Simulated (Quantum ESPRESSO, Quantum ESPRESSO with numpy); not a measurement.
# AlGa3N4 (ordered alloy, x = 0.75, cubic ordering, run in its primitive cell, cell built by hand): band edges, effective masses and transport, part 6 of 7

How do electrons and holes move in AlGa3N4 (ordered alloy, x = 0.75, cubic ordering, run in its primitive cell, cell built by hand)? Find the band edges, their curvature and the transport coefficients against doping.

Quantum ESPRESSO 7.5; DFT PBEsol, scalar-relativistic, plane waves, GBRV ultrasoft pseudopotentials.

So far, gap on the ground-state mesh (eV): step 2 (a first look on a coarse mesh) 2.25; step 3 (relaxation) 2.31. The relaxed cell has a = 4.467 Å (conventional setting).

The structure was built from a prototype and need not be the compound's stable phase.

## (7) Curvature at the band edges

The curvature is taken from levels at small steps around each extremum, in 13 directions and at two step lengths.

bands.in reads:

```
&CONTROL
  verbosity = 'high'
  calculation = 'bands'
  prefix      = 'x'
  outdir      = './tmp'
  pseudo_dir  = './pseudo'
/
&SYSTEM
  nbnd = 54
  ibrav       = 0
  nat         = 8
  ntyp        = 3
  ecutwfc     = 45.0
  ecutrho     = 270.0
  occupations = 'fixed'
/
&ELECTRONS
  diago_full_acc = .true.
  diago_thr_init = 1.0d-9
  conv_thr         = 1.0d-12
  mixing_beta      = 0.7
  electron_maxstep = 100
/
ATOMIC_SPECIES
 Ga     69.7230  Ga.upf
 Al     26.9815  Al.upf
 N      14.0070  N.upf
CELL_PARAMETERS angstrom
     4.466595020    0.000000000    0.000000000
     0.000000000    4.466595020    0.000000000
     0.000000000    0.000000000    4.466595020
ATOMIC_POSITIONS crystal
 Ga     0.000000000   0.000000000   0.500000000
 Ga     0.000000000   0.500000000   0.000000000
 Ga     0.500000000   0.000000000   0.000000000
 Al     0.500000000   0.500000000   0.500000000
 N      0.255080209   0.255080209   0.744919791
 N      0.255080209   0.744919791   0.255080209
 N      0.744919791   0.255080209   0.255080209
 N      0.744919791   0.744919791   0.744919791
K_POINTS crystal
 106
   0.000000000  0.000000000  0.000000000 1
   0.005687045  0.000000000  0.000000000 1
   0.000000000  0.005687045  0.000000000 1
   0.000000000  0.000000000  0.005687045 1
   0.004021348  0.004021348  0.000000000 1
   0.004021348 -0.004021348  0.000000000 1
   0.004021348  0.000000000  0.004021348 1
   0.004021348  0.000000000 -0.004021348 1
      [... 98 more points cut here ...]
```

Launch:

```console
$ OMP_NUM_THREADS=1 mpirun -n 4 pw.x -nk 4 -in bands.in > bands.out
```

The log of the run:

```text
[banner, memory and clock lines left out]
Program PWSCF v.7.5

     Atomic positions and unit cell read from directory:
     ./tmp/x.save/

     Message from routine setup:
     using ibrav=0 with symmetry is DISCOURAGED, use correct ibrav instead

     G-vector sticks info

     bravais-lattice index     =            0
     lattice parameter (alat)  =       8.4406  a.u.
     unit-cell volume          =     601.3486 (a.u.)^3
     number of atoms/cell      =            8
     number of atomic types    =            3
     number of electrons       =        80.00
     number of Kohn-Sham states=           54
     kinetic-energy cutoff     =      45.0000  Ry
     charge density cutoff     =     270.0000  Ry
     Exchange-correlation= SLA  PW   PSX  PSC
                           (   1   4  10   8   0   0   0)

     celldm(1)=   8.440641  celldm(2)=   0.000000  celldm(3)=   0.000000
     celldm(4)=   0.000000  celldm(5)=   0.000000  celldm(6)=   0.000000

     crystal axes: (cart. coord. in units of alat)
               a(1) = (   1.000000   0.000000   0.000000 )
               a(2) = (   0.000000   1.000000   0.000000 )
               a(3) = (   0.000000   0.000000   1.000000 )

     reciprocal axes: (cart. coord. in units 2 pi/alat)
               b(1) = (  1.000000  0.000000  0.000000 )
               b(2) = (  0.000000  1.000000  0.000000 )
               b(3) = (  0.000000  0.000000  1.000000 )

     PseudoPot. # 1 for Ga read from file:
     ./pseudo/Ga.upf
     Pseudo is Ultrasoft + core correction, Zval = 19.0
     Using radial grid of  871 points,  6 beta functions with:
                l(1) =   0
                l(2) =   0
                l(3) =   1
                l(4) =   1
                l(5) =   2
                l(6) =   2
     Q(r) pseudized with  8 coefficients,  rinner =    1.250   1.250   1.250
                                                       1.250   1.250

     PseudoPot. # 2 for Al read from file:
     ./pseudo/Al.upf
     Pseudo is Ultrasoft + core correction, Zval =  3.0
     Using radial grid of  893 points,  3 beta functions with:
                l(1) =   0
                l(2) =   1
                l(3) =   2
     Q(r) pseudized with  8 coefficients,  rinner =    0.900   0.900   0.900
                                                       0.900   0.900

     PseudoPot. # 3 for N  read from file:
     ./pseudo/N.upf
     Pseudo is Ultrasoft + core correction, Zval =  5.0
     Using radial grid of  729 points,  4 beta functions with:
                l(1) =   0
                l(2) =   0
                l(3) =   1
                l(4) =   1
     Q(r) pseudized with  8 coefficients,  rinner =    0.900   0.900   0.900

     atomic species   valence    mass     pseudopotential
     Ga               19.00    69.72300     Ga( 1.00)
     Al                3.00    26.98150     Al( 1.00)
     N                 5.00    14.00700     N ( 1.00)

     24 Sym. Ops. (no inversion) found

   Cartesian axes

     site n.     atom                  positions (alat units)
         1        Ga     tau(   1) = (   0.0000000   0.0000000   0.5000000  )
         2        Ga     tau(   2) = (   0.0000000   0.5000000   0.0000000  )
         3        Ga     tau(   3) = (   0.5000000   0.0000000   0.0000000  )
         4        Al     tau(   4) = (   0.5000000   0.5000000   0.5000000  )
         5        N      tau(   5) = (   0.2550802   0.2550802   0.7449198  )
         6        N      tau(   6) = (   0.2550802   0.7449198   0.2550802  )
         7        N      tau(   7) = (   0.7449198   0.2550802   0.2550802  )
         8        N      tau(   8) = (   0.7449198   0.7449198   0.7449198  )

   Crystallographic axes

     site n.     atom                  positions (cryst. coord.)
         1        Ga     tau(   1) = (  0.0000000  0.0000000  0.5000000  )
         2        Ga     tau(   2) = (  0.0000000  0.5000000  0.0000000  )
         3        Ga     tau(   3) = (  0.5000000  0.0000000  0.0000000  )
         4        Al     tau(   4) = (  0.5000000  0.5000000  0.5000000  )
         5        N      tau(   5) = (  0.2550802  0.2550802  0.7449198  )
         6        N      tau(   6) = (  0.2550802  0.7449198  0.2550802  )
         7        N      tau(   7) = (  0.7449198  0.2550802  0.2550802  )
         8        N      tau(   8) = (  0.7449198  0.7449198  0.7449198  )

     number of k points=   106
                       cart. coord. in units 2pi/alat
        k(    1) = (   0.0000000   0.0000000   0.0000000), wk =   0.0188679
        k(    2) = (   0.0056870   0.0000000   0.0000000), wk =   0.0188679
        k(    3) = (   0.0000000   0.0056870   0.0000000), wk =   0.0188679
        k(    4) = (   0.0000000   0.0000000   0.0056870), wk =   0.0188679
        k(    5) = (   0.0040213   0.0040213   0.0000000), wk =   0.0188679
        k(    6) = (   0.0040213  -0.0040213   0.0000000), wk =   0.0188679
        [...]

                       cryst. coord.
        k(    1) = (   0.0000000   0.0000000   0.0000000), wk =   0.0188679
        k(    2) = (   0.0056870   0.0000000   0.0000000), wk =   0.0188679
        k(    3) = (   0.0000000   0.0056870   0.0000000), wk =   0.0188679
        k(    4) = (   0.0000000   0.0000000   0.0056870), wk =   0.0188679
        k(    5) = (   0.0040213   0.0040213   0.0000000), wk =   0.0188679
        k(    6) = (   0.0040213  -0.0040213   0.0000000), wk =   0.0188679
        [...]

     Dense  grid:    45025 G-vectors     FFT dimensions: (  45,  45,  45)

     Smooth grid:    24405 G-vectors     FFT dimensions: (  40,  40,  40)

     Dynamical RAM for                 wfc:       2.53 MB

     Dynamical RAM for     wfc (w. buffer):       2.53 MB

     Dynamical RAM for           str. fact:       2.06 MB

     Dynamical RAM for           local pot:       0.00 MB

     Dynamical RAM for          nlocal pot:       4.44 MB

     Dynamical RAM for                qrad:       3.96 MB

     Dynamical RAM for          rho,v,vnew:       4.15 MB

     Dynamical RAM for           G-vectors:       2.76 MB

     Dynamical RAM for          h,s,v(r/c):       0.53 MB

     Dynamical RAM for          <psi|beta>:       0.08 MB

     Dynamical RAM for                 psi:       5.05 MB

     Dynamical RAM for                hpsi:       5.05 MB

     Dynamical RAM for                spsi:       5.05 MB

     Dynamical RAM for      wfcinit/wfcrot:       5.12 MB

     Dynamical RAM for           addusdens:      33.15 MB

     The potential is recalculated from file :
     ./tmp/x.save/charge-density

     Starting wfcs are   56 randomized atomic wfcs

     Band Structure Calculation
     Davidson diagonalization with overlap

     Computing kpt #:     1  of    27 on this pool

     Computing kpt #:     2  of    27 on this pool

     Computing kpt #:     3  of    27 on this pool

     Computing kpt #:     4  of    27 on this pool

     Computing kpt #:     5  of    27 on this pool

     Computing kpt #:     6  of    27 on this pool

     Computing kpt #:     7  of    27 on this pool

     Computing kpt #:     8  of    27 on this pool

     Computing kpt #:     9  of    27 on this pool

     Computing kpt #:    10  of    27 on this pool

     Computing kpt #:    11  of    27 on this pool

     Computing kpt #:    12  of    27 on this pool

     Computing kpt #:    13  of    27 on this pool

     Computing kpt #:    14  of    27 on this pool

     Computing kpt #:    15  of    27 on this pool

     Computing kpt #:    16  of    27 on this pool

[...]
Computing kpt #:    20  of    27 on this pool

     Computing kpt #:    21  of    27 on this pool

     Computing kpt #:    22  of    27 on this pool

     Computing kpt #:    23  of    27 on this pool

     Computing kpt #:    24  of    27 on this pool

     Computing kpt #:    25  of    27 on this pool

     Computing kpt #:    26  of    27 on this pool

     Computing kpt #:    27  of    27 on this pool

     ethr =  1.00E-09,  avg # of iterations = 47.6

     End of band structure calculation

          k = 0.0000 0.0000 0.0000 (  3071 PWs)   bands (ev):

   -82.4690 -82.4690 -82.4690 -82.4577 -82.4577 -82.4577 -82.4570 -82.4570
   -82.4570  -5.8764  -4.5671  -4.5671  -4.5671  -3.2979  -3.2805  -3.2805
    -3.2805  -3.1989  -3.1989  -3.0590  -3.0590  -3.0590  -3.0171  -3.0171
    -2.9601  -1.5757  -1.5757  -1.5757   3.7296   3.7296   4.5115   7.3309
     7.3309   7.3309   7.3371   7.3371   7.3371   9.8273   9.8273   9.8273
    12.1338  13.1600  13.1600  13.1600  16.2671  16.2671  18.1583  20.5799
    20.5799  20.5799  21.8767  21.8767  22.1389  24.1767

          k = 0.0057 0.0000 0.0000 (  3071 PWs)   bands (ev):

   -82.4690 -82.4690 -82.4690 -82.4577 -82.4577 -82.4577 -82.4570 -82.4570
   -82.4570  -5.8763  -4.5672  -4.5671  -4.5671  -3.2979  -3.2805  -3.2805
    -3.2805  -3.1989  -3.1989  -3.0590  -3.0590  -3.0590  -3.0171  -3.0171
    -2.9601  -1.5760  -1.5756  -1.5756   3.7297   3.7300   4.5117   7.3306
     7.3307   7.3307   7.3367   7.3371   7.3371   9.8262   9.8271   9.8271
    12.1350  13.1603  13.1607  13.1607  16.2674  16.2677  18.1587  20.5792
    20.5802  20.5802  21.8764  21.8765  22.1386  24.1758

          k = 0.0000 0.0057 0.0000 (  3071 PWs)   bands (ev):

   -82.4690 -82.4690 -82.4690 -82.4577 -82.4577 -82.4577 -82.4570 -82.4570
   -82.4570  -5.8763  -4.5672  -4.5671  -4.5671  -3.2979  -3.2805  -3.2805
    -3.2805  -3.1989  -3.1989  -3.0590  -3.0590  -3.0590  -3.0171  -3.0171
    -2.9601  -1.5760  -1.5756  -1.5756   3.7297   3.7300   4.5117   7.3306
[...]
20.5802  20.5802  21.8764  21.8765  22.1386  24.1758

          k = 0.0000 0.0000 0.0057 (  3071 PWs)   bands (ev):

[...]
7.3307   7.3307   7.3367   7.3371   7.3371   9.8262   9.8271   9.8271
    12.1350  13.1603  13.1607  13.1607  16.2674  16.2677  18.1587  20.5792
    20.5802  20.5802  21.8764  21.8765  22.1386  24.1758

     [... levels at further points cut ...]
          k = 0.0123-0.0123-0.0123 (  3047 PWs)   bands (ev):

   -82.4689 -82.4689 -82.4688 -82.4577 -82.4574 -82.4574 -82.4569 -82.4569
   -82.4569  -5.8745  -4.5675  -4.5673  -4.5673  -3.2979  -3.2804  -3.2804
    -3.2800  -3.1987  -3.1987  -3.0594  -3.0594  -3.0592  -3.0172  -3.0172
    -2.9603  -1.5769  -1.5769  -1.5763   3.7334   3.7334   4.5145   7.3244
     7.3263   7.3263   7.3360   7.3360   7.3394   9.8074   9.8261   9.8261
    12.1503  13.1685  13.1687  13.1687  16.2734  16.2734  18.1633  20.5715
    20.5827  20.5827  21.8736  21.8736  22.1348  24.1685

     XML data file, pseudopotentials, collected wavefunctions
```

It took 62 s on 4 MPI ranks of Arm Neoverse V2, shared host; peak memory 0.09 GiB.

This step gave:

- gap: 2.307 eV
- least direct gap at the extrema: 2.307 eV

Principal masses from central differences at 0.008 and 0.03 1/Å; none where several bands meet, where no mass tensor could be fitted or where the gap at the point is too small for a parabola; 0.04 and 0.08 1/Å away from Γ, extrapolated to zero step, since the plane-wave count jumps with k. Band extrema:

| band | point | k1 | k2 | k3 | valleys in the zone | degeneracy | E - E_VBM (eV) | direct gap there (eV) | m1 (m_e) | m2 (m_e) | m3 (m_e) | DOS mass of one valley (m_e) | conductivity mass (m_e) | non-parabolicity (1/eV) |
| --- | --- | --- | --- | --- | --- | --- | --- | --- | --- | --- | --- | --- | --- | --- |
| conduction | Γ | 0 | 0 | 0 | 1 | 1 | 2.307 | 2.307 | 0.206 | 0.206 | 0.206 | 0.206 | 0.206 | - |
| valence | Γ | 0 | 0 | 0 | 1 | 3 | 0 | 2.307 | - | - | - | - | - | - |

Cartesian directions of the cell. Directional masses, by row:

| band | point | branch from the edge | offset from the edge (eV) | m along 100 (m_e) | m along 010 (m_e) | m along 001 (m_e) | m along 110 (m_e) | m along 101 (m_e) | m along 011 (m_e) | m along 111 (m_e) |
| --- | --- | --- | --- | --- | --- | --- | --- | --- | --- | --- |
| conduction | Γ | 1 | 0 | 0.206 | 0.206 | 0.206 | 0.206 | 0.206 | 0.206 | 0.206 |
| valence | Γ | 1 | 0 | 1.1 | 1.1 | 1.1 | 17.7 | 17.7 | 17.7 | 2.93 |
| valence | Γ | 2 | 0 | 1.1 | 1.1 | 1.1 | 1.1 | 1.1 | 1.1 | 2.93 |
| valence | Γ | 3 | 0 | 0.213 | 0.213 | 0.213 | 0.18 | 0.18 | 0.18 | 0.171 |

The band alignment (eV, zero at the valence-band maximum):

|  | energy (eV) |
| --- | --- |
| conduction Γ | 2.31 |
| valence Γ | 0.00 |
| valence Γ | 0.00 |
| valence Γ | 0.00 |

The refined gap is 2.307 eV, within a few meV of the value on the ground-state mesh. The valence top is threefold here, which spin–orbit coupling would split.

## (8) Transport from the interpolated bands

The bands are interpolated by star functions and summed on a fine mesh. With rigid bands and one relaxation time τ, the Seebeck coefficient is free of τ and the conductivities scale with it.

This step: DFT PBEsol, scalar-relativistic, plane waves, GBRV ultrasoft pseudopotentials (Quantum ESPRESSO with numpy post-processing).

This step gave:

- hole density-of-states mass at 300 K: 4.16 m_e, all valleys
- electron density-of-states mass at 300 K: 0.211 m_e, all valleys; rough where light
- gap used: 2.307 eV

(Continued in part 7 of 7.)

[Launcher and loader lines and one remark on files are left out of these logs.]

[Logs are printed without paths, hosts, clocks, repeated set-up lines and the standing remarks that a program may print on its own settings, such as how far it seeks lower states.]

[Hosts, paths, dates, database ids (printed as entryN), source tags and the programs' standing remarks are cut or masked in the printed files.]
